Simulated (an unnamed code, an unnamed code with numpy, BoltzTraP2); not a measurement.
# Band extrema and thermoelectric coefficients of Li3TeCl (invented, started as antiperovskite), part 4 of 4

Wanted: the gap, valleys, effective masses and constant-relaxation-time transport of Li3TeCl (invented, started as antiperovskite).

unnamed code; DFT PBEsol, scalar-relativistic, plane waves, PAW.

So far, gap on the ground-state mesh (eV): step 2 (a first look on a coarse mesh) 2.51; step 3 (relaxation, k-mesh 4×4×4) 3.36; step 5 (tight relaxation) 3.36; step 7 (curvature at the band edges) 3.36. Also hole density-of-states mass at 300 K (m_e): step 8 (Boltzmann transport at constant relaxation time) 5.28.

### 9. The same bands in BoltzTraP2

A public code on the same bands checks the own sums.

This step: DFT PBEsol, scalar-relativistic, plane waves, PAW; rigid bands, constant relaxation time (BoltzTraP2 26.3.1).

Command:

```
$ btp2 -vv -n 4 interpolate -m 5 -e -0.2 -E 0.2 boltztrap.boltztrap
$ btp2 -vv -n 4 integrate interpolation.bt2 300:801:250
```

Numbers of over 12 decimals in the logs are rounded to 6 here.

The program printed:

```text
[... loader messages cut ...]
INFO    │ successfully loaded a VASP calculation
INFO    │ Fermi energy: 0.089719
INFO    │ Number of independent second-order linear response tensors: 1
INFO    │ Nvalence (before BANDANA) = 32.0
INFO    │ BANDANA output
INFO    │ 10 -0.034334 -0.00923035 True
INFO    │ 11 -0.034334 -0.00711364 True
INFO    │ 12 -0.021020 0.00192233 True
INFO    │ 13 -0.00394337 0.020007 True
INFO    │ 14 -0.00225633 0.027993 True
INFO    │ 15 -0.00225633 0.027993 True
INFO    │ 16 0.151443 0.225569 True
INFO    │ 17 0.202019 0.245069 True
INFO    │ 18 0.202019 0.253513 True
INFO    │ 19 0.236949 0.333637 True
INFO    │ 20 0.258857 0.333637 True
INFO    │ 21 0.265169 0.341027 True
INFO    │ 22 0.286421 0.365127 True
INFO    │ Nvalence (after BANDANA chops off low and high lying bands) = 12.0
INFO    │ there are 56 irreducible k points in the input
INFO    │ 280 irreducible k points have been requested
INFO    │ 48 unique rotations
INFO    │ 13440 total k points in the sphere
INFO    │ 393 irreducible k points have been generated
INFO    │ the interpolation took 0.0207 s
INFO    │ about to save the results to <dir>
INFO    │ saving the results took 0.0253 s
INFO    │ successfully loaded a BT2 calculation
INFO    │ Fermi energy: 0.089719
INFO    │ sucessfully loaded interpolation.bt2
INFO    │ rebuilding the bands took 0.113 s
INFO    │ computing the DOS took 0.0714 s
INFO    │ smoothing the DOS took 0.000427 s
INFO    │ Temperatures: [300. 550. 800.]
INFO    │ Fermi level from DFT: 0.089719
INFO    │ Refined Fermi level: 0.089577
INFO    │ Intrinsic chemical potential for each T: [0.08957704 0.08957704 0.08957704]
INFO    │ Chemical potentials: [-1.07763948e-02 -1.03019105e-02 -9.82742616e-03 -9.35294183e-03
INFO    │  ...
INFO    │ computing the FD moments took 0.135 s
INFO    │ trace output file: interpolation.trace
INFO    │ conductivity/seebeck output file: interpolation.condtens
INFO    │ Hall coefficient output file: interpolation.halltens
INFO    │ JSON output file: interpolation.btj
```

Elapsed: 2.5 s, on 4 threads of AMD EPYC 9R45, shared host; peak memory 0.61 GiB.

Resolved: 1.6 or more steps of the interpolation mesh to the thermal or Fermi wavevector, and some 400 points in the thermal shell; interpolated between the rows of .condtens and .halltens to the stated doping; x, y and z agree. Transport, by row:

```
T (K)  doping (cm^-3, + holes)  mu - E_VBM (eV)  S x (uV/K)  sigma/tau x (1/(Ω m s))  kappa_e/tau x (W/(m K s))  R_H xyz, B along z (cm³/C)  resolved by the mesh
  300                 -1.00e21            3.753       -37.1                  5.47e19                    4.15e14                    -0.00636                    no
  300                 -3.00e20            3.582         -64                  1.87e19                    1.28e14                      -0.021                    no
  300                 -1.00e20            3.497      -115.3                  6.61e18                    4.77e13                      -0.063                    no
  300                 -3.00e19            3.433        -153                  2.20e18                    1.69e13                      -0.201                    no
  300                 -1.00e19            3.385        -217                  7.33e17                    5.67e12                       -0.62                    no
  300                 -1.00e18            3.314      -393.7                  7.27e16                    5.55e11                       -6.33                    no
  300                  1.00e18           0.1481       717.5                  2.14e16                    1.11e11                        4.94                   yes
  300                  1.00e19           0.0884       519.4                  2.13e17                    1.12e12                       0.493                   yes
  300                  3.00e19           0.0595       425.3                  6.39e17                    3.36e12                       0.164                   yes
  300                  1.00e20           0.0267       323.3                  2.12e18                    1.12e13                      0.0491                   yes
  300                  3.00e20          -0.0063       233.1                  6.25e18                    3.39e13                      0.0162                   yes
  300                  1.00e21          -0.0527       143.2                  1.98e19                    1.16e14                      0.0047                   yes
  550                 -1.00e21            3.746       -60.7                  5.52e19                    6.95e14                    -0.00622                   yes
  550                 -3.00e20            3.569      -114.3                  1.83e19                    2.19e14                      -0.021                    no
  550                 -1.00e20            3.471      -177.3                  6.47e18                    7.94e13                     -0.0627                    no
  550                 -3.00e19            3.392      -253.6                  2.02e18                    2.67e13                      -0.208                   yes
  550                 -1.00e19             3.33      -335.3                  6.85e17                    9.29e12                      -0.624                   yes
  550                 -1.00e18            3.216      -526.4                  6.89e16                    9.49e11                       -6.26                   yes
  550                  1.00e18           0.3238         799                  1.79e16                    1.55e11                        4.39                   yes
  550                  1.00e19           0.2145       600.8                  1.79e17                    1.55e12                       0.438                   yes
  550                  3.00e19           0.1621       506.3                  5.35e17                    4.65e12                       0.146                   yes
  550                  1.00e20           0.1041       403.2                  1.78e18                    1.55e13                      0.0435                   yes
  550                  3.00e20           0.0491       310.5                  5.26e18                    4.63e13                      0.0143                   yes
  550                  1.00e21          -0.0175       213.2                  1.68e19                    1.51e14                     0.00403                   yes
  800                 -1.00e21            3.735       -85.4                  5.42e19                    9.39e14                    -0.00624                   yes
  800                 -3.00e20            3.548      -152.5                  1.78e19                    2.95e14                      -0.021                   yes
  800                 -1.00e20            3.434      -226.5                  6.22e18                    1.05e14                     -0.0629                    no
  800                 -3.00e19            3.335        -317                  1.92e18                    3.33e13                       -0.21                   yes
  800                 -1.00e19            3.254      -406.4                  6.44e17                    1.14e13                      -0.629                   yes
  800                 -1.00e18            3.092      -602.1                  6.47e16                    1.15e12                       -6.29                   yes
  800                  1.00e18           0.5183       845.2                  1.50e16                    1.59e11                        3.55                   yes
  800                  1.00e19           0.3595       646.9                  1.50e17                    1.60e12                       0.355                   yes
  800                  3.00e19           0.2835       552.3                  4.50e17                    4.79e12                       0.118                   yes
  800                  1.00e20           0.1998       448.9                  1.50e18                    1.59e13                      0.0351                   yes
  800                  3.00e20            0.122       355.2                  4.44e18                    4.75e13                      0.0114                   yes
  800                  1.00e21            0.032       254.5                  1.43e19                    1.55e14                     0.00315                   yes
```

Where its mesh resolves the carriers it lies within 3 µV/K of the own sums, in the mean over directions.

### 10. Transport again, with the gap or the interpolation changed

Another number of star functions tests whether the interpolation has settled.

This step: DFT PBEsol, scalar-relativistic, plane waves, PAW (unnamed code with numpy post-processing).

Numbers from this step:

```
hole density-of-states mass at 300 K     : 5.29 m_e, all valleys
electron density-of-states mass at 300 K : 0.394 m_e, all valleys; rough where light
```

Mean of the diagonal. Seebeck coefficient against n-type doping:

```
n-type doping (cm^-3)  300 K (μV/K)  600 K (μV/K)  900 K (μV/K)
               1.0e17          -587          -743          -822
               1.0e18          -391          -546          -624
               3.0e18          -301          -452          -530
               1.0e19          -214          -353          -428
               3.0e19             -          -270          -337
               1.0e20          -113          -189          -243
               3.0e20           -68          -123          -166
               1.0e21         -32.8         -65.3         -94.5
```

Mean of the diagonal. The Seebeck coefficient by p-type doping:

```
p-type doping (cm^-3)  300 K (μV/K)  600 K (μV/K)  900 K (μV/K)
               1.0e17           918          1009          1056
               1.0e18           719           811           858
               3.0e18           625           716           763
               1.0e19           521           613           660
               3.0e19           427           518           565
               1.0e20           325           415           462
               3.0e20           234           322           368
               1.0e21           143           224           266
```

Settings: bands on 10×10×10 points, 185 star functions (2 a point), sums on 50×50×50; no shift of the gap.

For p-type 1e18 cm⁻³ at 900 K the Seebeck coefficient goes from 858 to 858 µV/K.

### 11. Another input tried, k-mesh 6×6×6

In this try the input is made faulty on purpose, to show what that does.

An input tried on the way.

This step: DFT PBEsol, scalar-relativistic, plane waves, PAW (unnamed code).

File input.yaml:

```yaml
crystal:
  lattice:
    - [5.134346105, 0.0, 0.0]
    - [0.0, 5.134346105, 0.0]
    - [0.0, 0.0, 5.134346105]
  atoms:
    - { symbol: Cl, position: [0.0, 0.0, 0.0] }
    - { symbol: Te, position: [0.5, 0.5, 0.5] }
    - { symbol: Li, position: [0.5, 0.5, 0.0] }
    - { symbol: Li, position: [0.5, 0.0, 0.5] }
    - { symbol: Li, position: [0.0, 0.5, 0.5] }
kpoints:
  mp_grid: { grid: [6, 6, 6] }
hamiltonian:
  xc: pbesol
scf:
  occupations: { method: fermi_dirac, width: 0.05, conduction_electrons: -0.2 }
output:
  forces: true
  stress: true
  eigenvalues: true
```

Command:

```
$ dft run input.yaml --threads 4 --pin off --max-ram 9216MiB --backend cpu --events-out ev --progress --plain --runs-dir out
```

The program printed:

```text
Error: invalid value for `scf.occupations.conduction_electrons`: must be finite and ≥ 0.01; got -0.2
```

Run time: 0.02 s. Hardware: 4 threads; peak memory 0.042 GiB.

The input was rejected at the start.

The program's message: “Error: invalid value for `scf.occupations.conduction_electrons`: must be finite and ≥ 0.01; got -0.2”

The fault put into the input: a negative number of excited electrons.

### 12. Another input tried

In this try the input is made faulty on purpose, to show what that does.

input.yaml: that of step 11 with these lines changed.

```diff
@@ -16,3 +16,3 @@
 scf:
-  occupations: { method: fermi_dirac, width: 0.05, conduction_electrons: -0.2 }
+  occupations: { method: fixed }
 output:
@@ -21 +21,5 @@
   eigenvalues: true
+phonons:
+  method: dfpt
+  qmesh: [2, 2, 2]
+  carrier_mobility: {}
```

The program printed:

```text
Error: invalid value for `phonons.carrier_mobility`: set with method: dfpt — the carriers' mobility is built on the displaced supercells of the finite-displacement method alone, not yet on the responses; remove carrier_mobility or use method: fd, without the keys that are dfpt's alone (method's entry in the input reference names them)
```

Run time: 0.02 s. Hardware: 4 threads; peak memory 0.043 GiB.

The program refused the input before any cycle.

The program's message: “Error: invalid value for `phonons.carrier_mobility`: set with method: dfpt — the carriers' mobility is built on the displaced supercells of the finite-displacement method alone, not yet on the respons …”

The fault put into the input: carrier mobility asked with linear response; it is built on displaced supercells, so the method must be fd.

### 13. Results

```
gap                                                      : 3.359 eV, indirect
valence-band maximum                                     : M
conduction-band minimum                                  : Γ
electron masses (mₑ)                                     : 0.366, 0.366, 0.366
hole valleys                                             : 3
hole masses along [100], from the top branch down (mₑ)   : 1.19, 1.19
hole masses along [111], from the top branch down (mₑ)   : 2.38, 0.733
Seebeck coefficient at 300 K, n-type 1e19 cm⁻³ (x, y, z) : -212, -212, -212 µV/K
Seebeck coefficient at 300 K, p-type 1e19 cm⁻³ (x, y, z) : 522, 522, 522 µV/K
```

Li3TeCl (invented, started as antiperovskite) has an indirect gap of 3.36 eV at this level, from M to Γ, with conductivity masses of 0.37 mₑ (from the curvature) for electrons and 1.3 mₑ (thermal average) for holes. The conduction valley is nearly isotropic. A second conduction valley lies only 0.107 eV higher and fills at high doping or temperature. The valence top is 2-fold degenerate, so holes have several branches whose masses depend on direction. At 1e20 cm⁻³ and 300 K the power factor over τ is larger for holes, by a factor of 2.6; equal relaxation times are assumed, which favours heavy bands. BoltzTraP2 and the finer own interpolation differ by 2 µV/K in the median over 6 shared points, 2 at most. Between 1e17 and 1e18 cm⁻³ the Seebeck coefficient of holes falls by 198 µV/K, the (k/e) ln 10 = 198 µV/K a decade of a non-degenerate gas. At 300 K and 1e18 cm⁻³ the electrons give a Lorenz number of 2.48e-8 V²/K², against 1.86e-8 for one parabolic band: non-parabolic or further bands raise it, and so does an edge that the interpolation resolves poorly, so the value is rough. Holes in wide-gap halides tend to trap themselves and hop, and such crystals are hard to dope, so the p-type rows are formal. The order of the valleys is fragile: by their volume potentials in PBEsol the M valley drops below the Γ valley at a volume change of about -3.8 %. Semilocal functionals usually give gaps that are too small, and light masses that are too light along with them. Spin–orbit coupling is left out, which can shift and split bands of the heavier elements. The structure was built on a prototype and is not known to exist; its stability against other structures was not tested. A zone-centre mode is imaginary: this structure is unstable and would distort.

[Launcher and loader lines and one remark on files are left out of these logs.]

[Logs are printed without paths, hosts, clocks, repeated set-up lines and the standing remarks that a program may print on its own settings, such as how far it seeks lower states.]

[Hosts, paths, dates, database ids (printed as entryN), source tags and the programs' standing remarks are cut or masked in the printed files.]
